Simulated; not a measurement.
# Si on Y(0001): change of the work function, part 3 of 5

How does Si on the hcp site change the work function of Y(0001) as the layer fills?

Plane-wave DFT, LDA, built-in PAW (the session's first sound run).

So far, work function, upper face (eV): step 2 (the clean slab) 3.53; step 3 (37 atoms, coverage 0.111 ML, cell 3x3) 3.85.

## Step 4: The covered slab, k-mesh 5×5×1, coverage 0.25 ML

System of this step: Si/Y(0001). The cell holds 17 atoms: 16 Y and 1 Si. Cell: a = 7.300 Å, b = 7.300 Å, c = 28.610 Å, α = 90.0°, β = 90.0°, γ = 60.0°. Vacuum lies along c.

Another coverage, to see how the dipoles act on each other as their distance changes.

input.yaml

```yaml
crystal:
  lattice:
    - [7.3, 0.0, 0.0]
    - [3.65, 6.3219854476, 0.0]
    - [0.0, 0.0, 28.6103783324]
  atoms:
    - { symbol: "Y", position: [0.3333333333, 0.3333333333, 0.3145711635] }
    - { symbol: "Y", position: [0.0, 0.0, 0.4147821767] }
    - { symbol: "Y", position: [0.3333333333, 0.3333333333, 0.5107625594] }
    - { symbol: "Y", position: [0.0, 0.0, 0.603101936] }
    - { symbol: "Y", position: [0.3333333333, 0.8333333333, 0.3145711635] }
    - { symbol: "Y", position: [0.0, 0.5, 0.4147821767] }
    - { symbol: "Y", position: [0.3333333333, 0.8333333333, 0.5107625594] }
    - { symbol: "Y", position: [0.0, 0.5, 0.603101936] }
    - { symbol: "Y", position: [0.8333333333, 0.3333333333, 0.3145711635] }
    - { symbol: "Y", position: [0.5, 0.0, 0.4147821767] }
    - { symbol: "Y", position: [0.8333333333, 0.3333333333, 0.5107625594] }
    - { symbol: "Y", position: [0.5, 0.0, 0.603101936] }
    - { symbol: "Y", position: [0.8333333333, 0.8333333333, 0.3145711635] }
    - { symbol: "Y", position: [0.5, 0.5, 0.4147821767] }
    - { symbol: "Y", position: [0.8333333333, 0.8333333333, 0.5107625594] }
    - { symbol: "Y", position: [0.5, 0.5, 0.603101936] }
    - { symbol: Si, position: [0.3333333333, 0.3333333333, 0.6854288365] }
kpoints:
  mp_grid: { grid: [5, 5, 1] }
hamiltonian:
  xc: lda
scf:
  occupations: { method: fermi_dirac, width: 0.1 }
  convergence: { dr2_threshold: 1.0e-08 }
efield:
  axis: 3
  dipole_correction: true
  ramp_position: 0.97
  ramp_width: 0.06
relax:
  f_tol: 0.02
  max_steps: 60
  constraints: [{ sites: [0, 1, 4, 5, 8, 9, 12, 13] }]
output:
  bader: true
  dos: { projected: true, e_range: [-8, 4] }
  write_potential: true
  write_density: true
  volumetric_format: npy
  elf: true
```

The run is started by

```bash
dft run input.yaml --threads 4 --pin off --max-ram 12288MiB --backend cpu --events-out ev --progress --plain --runs-dir out
```

Numbers of over 12 decimals in the logs are rounded to 6 here.

Output:

```text
[...]
Crystal: 17 atoms, lattice volume = 1320.383 Å³
Basis set: ecut = 420 eV, 25811 PW (Γ)
Bands: 108, of which v1, the nominal top of the filled ones, is band 90 counted from 1 (89 counted from 0)
Symmetry: 6 space group operations
[...]
k-points: 5 of 25 (time reversal used)
[...]
SCF iter   1: F=—  HF=-60530.473398 eV  |F-HF|=—  |Δ(HF+E_count)|=         —  Δρ=5.80e-3  dr2=1.46e1  ethr=1.77e-3  p=-0.251 e·Å  D=-3.43e-2 V/Å  ΔV_dip=0.98 eV  dr2_dipole=5.72e0  V_vac-E_F(+/−)=4.29/3.31 eV  ⟨swp⟩=9.6  Hψ=2733  notcnv=0
[...]
SCF iter  10: F=-60530.232854 eV  HF=-60530.232854 eV  |F-HF|=1.53e-10  |Δ(HF+E_count)|=   1.76e-8  Δρ=3.34e-7  dr2=5.03e-9  ethr=5.56e-12  p=-0.324 e·Å  D=-4.45e-2 V/Å  ΔV_dip=1.27 eV  dr2_dipole=1.61e-12  V_vac-E_F(+/−)=4.81/3.54 eV  ⟨swp⟩=15.0  Hψ=4954  notcnv=0
SCF 1 converged in 10 iterations: F = -60530.232854 eV  dr2 = 5.03e-9
[...]
relax step   1: F+E_penalty+E_count = -60530.23285387 eV  Δ(F+E_penalty+E_count) = +0.000e0 eV  max|allowed force component| = 2.073e0 eV/Å  Δτ_max = 0.0000 Å  (10 SCF iters, accepted)
[...]
SCF iter   1: F=—  HF=-60530.964092 eV  |F-HF|=—  |Δ(HF+E_count)|=         —  Δρ=3.55e-3  dr2=1.76e0  ethr=9.07e-4  p=-0.324 e·Å  D=-4.45e-2 V/Å  ΔV_dip=1.27 eV  dr2_dipole=1.73e-1  V_vac-E_F(+/−)=4.81/3.53 eV  ⟨swp⟩=1.8  Hψ=1601  notcnv=0
[...]
eigensolver tolerance schedule calibrated: the retry pair's looser diagonalisation under-reported the residual by θ = 0.07 (0.13/decade); ethr = c·dr2/N_el runs at the constant in force after the calibration composes with the one it found (an armed cap, an earlier calibration), c = 5.6e-2
[...]
SCF iter   2: F=—  HF=-60530.824248 eV  |F-HF|=—  |Δ(HF+E_count)|=   1.40e-1  Δρ=1.68e-3  dr2=2.38e-1  ethr=5.50e-4  p=-0.325 e·Å  D=-4.45e-2 V/Å  ΔV_dip=1.27 eV  dr2_dipole=9.76e-2  V_vac-E_F(+/−)=4.81/3.53 eV  ⟨swp⟩=3.4  Hψ=770  notcnv=0
[...]
SCF iter  10: F=-60530.815219 eV  HF=-60530.815219 eV  |F-HF|=8.59e-10  |Δ(HF+E_count)|=   9.00e-9  Δρ=2.87e-7  dr2=2.01e-9  ethr=3.13e-12  p=-0.314 e·Å  D=-4.30e-2 V/Å  ΔV_dip=1.23 eV  dr2_dipole=7.95e-13  V_vac-E_F(+/−)=4.77/3.54 eV  ⟨swp⟩=11.0  Hψ=4023  notcnv=0
SCF 2 converged in 10 iterations: F = -60530.815219 eV  dr2 = 2.01e-9
relax step   2: F+E_penalty+E_count = -60530.81521918 eV  Δ(F+E_penalty+E_count) = -5.824e-1 eV  max|allowed force component| = 1.591e0 eV/Å  Δτ_max = 0.1911 Å  (10 SCF iters, accepted)
[...]
SCF iter  10: F=-60531.099376 eV  HF=-60531.099376 eV  |F-HF|=5.82e-11  |Δ(HF+E_count)|=   3.51e-9  Δρ=2.00e-7  dr2=1.31e-9  ethr=1.95e-12  p=-0.288 e·Å  D=-3.95e-2 V/Å  ΔV_dip=1.13 eV  dr2_dipole=6.86e-12  V_vac-E_F(+/−)=4.67/3.54 eV  ⟨swp⟩=10.2  Hψ=3736  notcnv=0
SCF 3 converged in 10 iterations: F = -60531.099376 eV  dr2 = 1.31e-9
relax step   3: F+E_penalty+E_count = -60531.09937635 eV  Δ(F+E_penalty+E_count) = -2.842e-1 eV  max|allowed force component| = 4.852e-1 eV/Å  Δτ_max = 0.1927 Å  (10 SCF iters, accepted)
[...]
relax step   4: F+E_penalty+E_count = -60531.17188078 eV  Δ(F+E_penalty+E_count) = -7.250e-2 eV  max|allowed force component| = 5.802e-2 eV/Å  Δτ_max = 0.1937 Å  (9 SCF iters, accepted)
[...]
relax step   5: F+E_penalty+E_count = -60531.17456959 eV  Δ(F+E_penalty+E_count) = -2.689e-3 eV  max|allowed force component| = 2.288e-2 eV/Å  Δτ_max = 0.0346 Å  (8 SCF iters, accepted)
SCF iter   1: F=—  HF=-60531.174836 eV  |F-HF|=—  |Δ(HF+E_count)|=         —  Δρ=1.94e-4  dr2=4.55e-3  ethr=4.36e-5  p=-0.252 e·Å  D=-3.46e-2 V/Å  ΔV_dip=0.99 eV  dr2_dipole=4.18e-4  V_vac-E_F(+/−)=4.53/3.54 eV  ⟨swp⟩=2.0  Hψ=707  notcnv=0
[...]
SCF iter   7: F=-60531.174643 eV  HF=-60531.174643 eV  |F-HF|=4.00e-9  |Δ(HF+E_count)|=   1.70e-8  Δρ=5.40e-7  dr2=9.65e-9  ethr=5.56e-12  p=-0.252 e·Å  D=-3.46e-2 V/Å  ΔV_dip=0.99 eV  dr2_dipole=1.03e-9  V_vac-E_F(+/−)=4.53/3.54 eV  ⟨swp⟩=9.2  Hψ=4147  notcnv=0
SCF 6 converged in 7 iterations: F = -60531.174643 eV  dr2 = 9.65e-9
relax step   6: F+E_penalty+E_count = -60531.17464304 eV  Δ(F+E_penalty+E_count) = -7.345e-5 eV  max|allowed force component| = 1.758e-2 eV/Å  Δτ_max = 0.0074 Å  (7 SCF iters, accepted)
[...]
SCF converged after 7 iterations
Free energy (F): -60531.174643 eV
[...]
Internal energy: -60530.080576 eV  (E = F + TS)
E sigma→0 (E₀):  -60530.627610 eV
Entropy (-TS):   -1.094067 eV (-64.357 meV/atom)
Fermi energy:    1.401094 eV
Dipole field:    D = -0.034556 V/Å  (p = -0.252152 e·Å, saw-weighted, corrected)
Work function:   Φ+ = 4.5277 eV   Φ− = 3.5390 eV
[...]
--- Forces (eV/Å), atoms counted from 1 ---
  atom   1  Y     -0.00000000     0.00000000     0.47323810
  atom   2  Y      0.00000000    -0.00000000    -0.40267540
  atom   3  Y      0.00000000     0.00000000     0.00807715
  atom   4  Y     -0.00000000    -0.00000000    -0.00318535
  atom   5  Y      0.00138551    -0.00079993     0.42851709
  atom   6  Y     -0.02364118     0.01364924    -0.45574651
  atom   7  Y      0.00148109    -0.00085511     0.00394674
  atom   8  Y      0.01522389    -0.00878952     0.00202316
  atom   9  Y     -0.00000000     0.00159985     0.42851709
  atom  10  Y     -0.00000000    -0.02729848    -0.45574651
  atom  11  Y      0.00000000     0.00171022     0.00394674
  atom  12  Y      0.00000000     0.01757904     0.00202316
  atom  13  Y     -0.00138551    -0.00079993     0.42851709
  atom  14  Y      0.02364118     0.01364924    -0.45574651
  atom  15  Y     -0.00148109    -0.00085511     0.00394674
  atom  16  Y     -0.01522389    -0.00878952     0.00202316
  atom  17  Si     0.00000000    -0.00000000    -0.01157634
  max |Σ_I F_I| component: 9.96e-5 eV/Å
--- Band table (eV; the first three rows and the last of 5) ---
  k-point 0: bands = [... 86 lower, 1.1710, 1.1992, 1.1992, 1.2960, 1.5014, 1.5014, 1.5198, 1.5823, ... 14 higher]
  k-point 1: bands = [... 86 lower, 1.1859, 1.2897, 1.3050, 1.3663, 1.4148, 1.5400, 1.5928, 1.5997, ... 14 higher]
  k-point 2: bands = [... 86 lower, 1.1902, 1.2911, 1.3274, 1.4115, 1.4732, 1.4835, 1.5154, 1.5618, ... 14 higher]
  k-point 4: bands = [... 86 lower, 1.2558, 1.2813, 1.2974, 1.3101, 1.4110, 1.4531, 1.4904, 1.5142, ... 14 higher]
--- Relaxed structure (6 steps of the walk, 6 accepted, 0 SCFs on fresh bases) ---
  F+E_penalty+E_count = -60531.17464304 eV   max|allowed force component| = 1.758e-2 eV/Å
  atoms:
    - { symbol: Y, position: [0.333333, 0.333333, 0.3145711635] }
    - { symbol: Y, position: [1.632680918509386e-17, 1.6326809185093863e-17, 0.414782] }
    - { symbol: Y, position: [0.333333, 0.333333, 0.506774] }
    - { symbol: Y, position: [1.632680918509386e-17, 1.6326809185093863e-17, 0.609878] }
    - { symbol: Y, position: [0.333333, 0.833333, 0.3145711635] }
    - { symbol: Y, position: [5.551115123125783e-17, 0.5, 0.414782] }
    - { symbol: Y, position: [0.326074, 0.836963, 0.511534] }
    - { symbol: Y, position: [0.007267, 0.496366, 0.602500] }
    - { symbol: Y, position: [0.833333, 0.333333, 0.3145711635] }
    - { symbol: Y, position: [0.5, 1.6326809185093863e-17, 0.414782] }
    - { symbol: Y, position: [0.836963, 0.326074, 0.511534] }
    - { symbol: Y, position: [0.496366, 0.007267, 0.602500] }
    - { symbol: Y, position: [0.833333, 0.833333, 0.3145711635] }
    - { symbol: Y, position: [0.5, 0.5, 0.414782] }
    - { symbol: Y, position: [0.836963, 0.836963, 0.511534] }
    - { symbol: Y, position: [0.496366, 0.496366, 0.602500] }
    - { symbol: Si, position: [0.333333, 0.333333, 0.663848] }
--- Bader charges: 17 sites ---
  site symbol  charge [e]  shift [e] shared [e]
     0      Y     -0.0479     0.0000    -0.0639
     1      Y      0.1214     0.0000     0.1017
     2      Y     -0.2159     0.0000    -0.2159
     3      Y      0.1720     0.0000     0.1697
     4      Y     -0.0573     0.0000    -0.0659
     5      Y      0.1209     0.0000     0.0909
     6      Y      0.0433     0.0000     0.0246
     7      Y      0.4298     0.0000     0.4298
     8      Y     -0.0573     0.0000    -0.0659
     9      Y      0.1209     0.0000     0.0909
    10      Y      0.0433     0.0000     0.0246
    11      Y      0.4297     0.0000     0.4297
    12      Y     -0.0573     0.0000    -0.0659
    13      Y      0.1209     0.0000     0.0909
    14      Y      0.0433     0.0000     0.0246
    15      Y      0.4298     0.0000     0.4298
    16     Si     -1.4297     0.0001    -1.4297
  maxima off the nuclei: 5, with 0.2099 electrons
[...]
charge, to which what the maxima have on the atom's side is counted
  estimated error of the sums over rays = 6.1e-4 e
```

Elapsed: 4.7 min, on 4 threads of Intel Xeon Platinum 8259CL at 2.50GHz (Skylake/Cascade Lake), shared host; peak memory 3.1 GiB.

The steps of the relaxation:

```tsv
step	energy less that of the first step (eV)	largest force component (eV/Å)
1	0.0000	2.0729
2	-0.5824	1.5912
3	-0.8665	0.4852
4	-0.9390	0.0580
5	-0.9417	0.0229
6	-0.9418	0.0176
```

Forces are held to the 6 operations that the run works with; a distortion that breaks them can't arise in this run.

The atoms that moved most (Å):

```tsv
atom	dx	dy	dz	length
Si17	0.000	0.000	-0.617	0.617
Y4	0.000	0.000	0.194	0.194
Y3	0.000	0.000	-0.114	0.114
Y15	0.040	0.023	0.022	0.051
Y11	0.000	-0.046	0.022	0.051
Y7	-0.040	0.023	0.022	0.051
Y8	0.040	-0.023	-0.017	0.049
Y12	0.000	0.046	-0.017	0.049
```

Final coordinates:

```xyz
17
Lattice="7.3000 0.0000 0.0000 3.6500 6.3220 0.0000 0.0000 0.0000 28.6104" Properties=species:S:1:pos:R:3
Y     3.6500    2.1073    9.0000
Y     0.0000    0.0000   11.8671
Y     3.6500    2.1073   14.4990
Y     0.0000    0.0000   17.4488
Y     5.4750    5.2683    9.0000
Y     1.8250    3.1610   11.8671
Y     5.4353    5.2913   14.6352
Y     1.8648    3.1380   17.2378
Y     7.3000    2.1073    9.0000
Y     3.6500    0.0000   11.8671
Y     7.3000    2.0614   14.6352
Y     3.6500    0.0459   17.2378
Y     9.1250    5.2683    9.0000
Y     5.4750    3.1610   11.8671
Y     9.1647    5.2913   14.6352
Y     5.4352    3.1380   17.2378
Si    3.6500    2.1073   18.9930
```

This step gave:

- energy at zero smearing: -60530.6276 eV
- work function, upper face: 4.528 eV
- work function, lower face: 3.539 eV
- dipole along the normal: -0.2522 e·Å
- step between the vacuum levels: 0.9887 eV

The density of states has structure finer than the step of the table below, so its rows give means over 0.2 eV, whole bins alone (the curve runs from -8 to 0.78 eV). Peaks (eV: height): -0.75: 36.8, -0.33: 46.0, -0.21: 64.9, -0.12: 53.6, 0.06: 49.0, 0.12: 51.0, 0.54: 35.1.

Table of density of states by energy, zero at the Fermi level; means over each step:

```tsv
energy (eV)	density of states (states/eV a cell)
-6.6	0
-6.4	8.87
-6.2	0
-6.0	0
-5.8	0
-5.6	0
-5.4	0
-5.2	0
-5.0	0
-4.8	0
-4.6	0
-4.4	0.0297
-4.2	1.36
-4.0	1.44
-3.8	1.67
-3.6	2.08
-3.4	3.61
-3.2	3.53
-3.0	6.12
-2.8	1.05
-2.6	3.99
-2.4	9.79
-2.2	7.45
-2.0	6.12
-1.8	16.8
-1.6	16.6
-1.4	16.3
-1.2	19.3
-1.0	21.8
-0.8	19.7
-0.6	19.0
-0.4	29.8
-0.2	30.2
0.0	35.6
0.2	28.0
0.4	23.2
0.6	21.3
```

Projected DOS per atom over height of the atomic layer and energy from the Fermi level. Layers: Y4 Y4 Y4 Y4 Si from below.

Ten even steps from '0' (0.00 states/eV) to '9' (2.64 states/eV), each cell a mean:
```
83331
95563
87654
33456
34435
33335
22333
12111
11010
10100
00000
00000
00000
00000
00000
00000
00000
00007
00005
00000
00000
00000
```
Columns: height of the atomic layer (Å) from 9 to 19.0 (not evenly spaced); rows upwards: energy from the Fermi level (eV) from -7.96 to 0.745.

Electrostatic potential energy in the ca plane at fractional y = 0.326, with atoms of Y and Si within 0.2 Å of it. With pseudopotentials it is smooth inside the atoms' cores, unlike the true potential.

Ten even steps from '0' (-46 eV) to '9' (6 eV), each cell a mean:
```
99998899987645789998889999999999999999999999
89999999985100378999999999999999999999999999
89999999973000168999999999999999999999999999
89999999973000168999999999999999999999999999
89999999985100378999999999999999999999999999
99998899987645789998889999999999999999999999
99988889999888899888889999999999999999999999
99887788999999999887788999999999999999999999
99887788999999999877788999999999999999999999
99988889998888899888888999999999999999999999
99998899987545789988888767899999999999999999
89999999874001589999997412589999999999999999
89999999861000279999996000279999999999999999
89999999861000279999996000279999999999999999
89999999874001589999997412589999999999999999
99998899987546789988888777899999999999999999
99988889998888899888888999999999999999999999
99887788999999999877788999999999999999999999
99887788999999999887788999999999999999999999
99988889999888899888889999999999999999999999
```
Columns run along c (16.0 Å, from fractional 0.36 to 0.92 of the cell; values clipped at the 3rd and 97th percentile), rows up along a (7.3 Å). Atoms in or near the plane, at fractional coordinates: Y at (0.51, 0.33), Y at (0.51, 0.84), Si at (0.66, 0.33).

Valence density in the ca plane at fractional y = 0.326, with atoms of Y and Si within 0.2 Å of it. It is the smooth field of the valence electrons, not physical close to the nuclei.

Ten steps, logarithmic in the rise over the least value, from '0' (0.0 e/Å³) to '9' (3.6 e/Å³), each cell a mean:
```
32233332234676533333322110000000000000000000
32223332346899753333222110000000000000000000
43233333347999863333222110000000000000000000
43223333347999863333222110000000000000000000
32223332346899753333222110000000000000000000
32233332234666533333322110000000000000000000
22233433223333332334332111000000000000000000
22334443222222222344443221100000000000000000
22334443222222222344443332210000000000000000
22233433223343322334444443321000000000000000
32233333335676432333344554432100000000000000
32233333347998643333445555442100000000000000
43233333358999853333445433443100000000000000
43233333358999853333445433443100000000000000
32233333347998643333345555442100000000000000
32233333335666432333344554432100000000000000
22233433223343322334444443321000000000000000
22334443222222222344443322210000000000000000
22334443222222222344443221100000000000000000
22233433223333332334432111000000000000000000
```
Columns run along c (16.0 Å, from fractional 0.36 to 0.92 of the cell), rows up along a (7.3 Å). Atoms in or near the plane, at fractional coordinates: Y at (0.51, 0.33), Y at (0.51, 0.84), Si at (0.66, 0.33).

ELF in the ca plane at fractional y = 0.326, with atoms of Y and Si within 0.2 Å of it. It is the smooth field of the valence electrons, not physical close to the nuclei.

Ten even steps from '0' (0.00) to '9' (0.87), each cell a mean:
```
23321123312576312322111221100000000000000000
13554455325999832465544321000000000000000000
13677776338968952588876431000000000000000000
13677776328968952588876431000000000000000000
13554455325999732455444321100000000000000000
23321123312566312322111221100000000000000000
33211112332111123211111123221000000000000000
53112211354222443113211245543210000000000000
53112211343222453113212578765321000000000000
33211112321111233111124799987531000000000000
23322223213665213221247899998642100000000000
13555555227999622444678767999752100000000000
13688886249869832567888446899753100000000000
13688886249869832567888446899753100000000000
13555555227999622444578767999752100000000000
23322223213665213211247899998642100000000000
33111112321111233111124799987531000000000000
53112211343222453113212478765321000000000000
53112211344222443113211245543210000000000000
33211112332111123211111123221000000000000000
```
Columns run along c (16.0 Å, from fractional 0.36 to 0.92 of the cell), rows up along a (7.3 Å). Atoms in or near the plane, at fractional coordinates: Y at (0.51, 0.33), Y at (0.51, 0.84), Si at (0.66, 0.33).

The relaxation took 6 steps and lowered the energy by 0.94 eV; the largest force on the free atoms ends at 0.018 eV/Å.

By hand: a sheet of dipoles makes a step −p/(ε₀A) in the electron's potential. With e/ε₀ = 180.95 V·Å, p = -0.2522 e·Å and A = 46.15 Å², that is −180.95 × (-0.2522) / 46.15 = +0.989 eV, and the two vacuum levels of the run differ by +0.989 eV.

The covered face has 4.53 eV, +1.00 eV against the clean one; the bare back face has moved by +0.00 eV, a measure of how thin the slab is.

[end of part 3 of 5]

[Logs are printed without paths, hosts, clocks, repeated set-up lines and the standing remarks that a program may print on its own settings, such as how far it seeks lower states.]

[Hosts, paths, dates, database ids (printed as entryN), source tags and the programs' standing remarks are cut or masked in the printed files.]

[Maps of the electrostatic potential energy from the program leave out the sawtooth potential of an applied field or a dipole correction, so their vacuum need not be flat; planar profiles and work functions include it.]

[The density of states shown here was stored with 400 of the rows of the run's finer table, so its peaks can read low, often by over a quarter, or be missed, and its means over a window can be off by a tenth or more.]
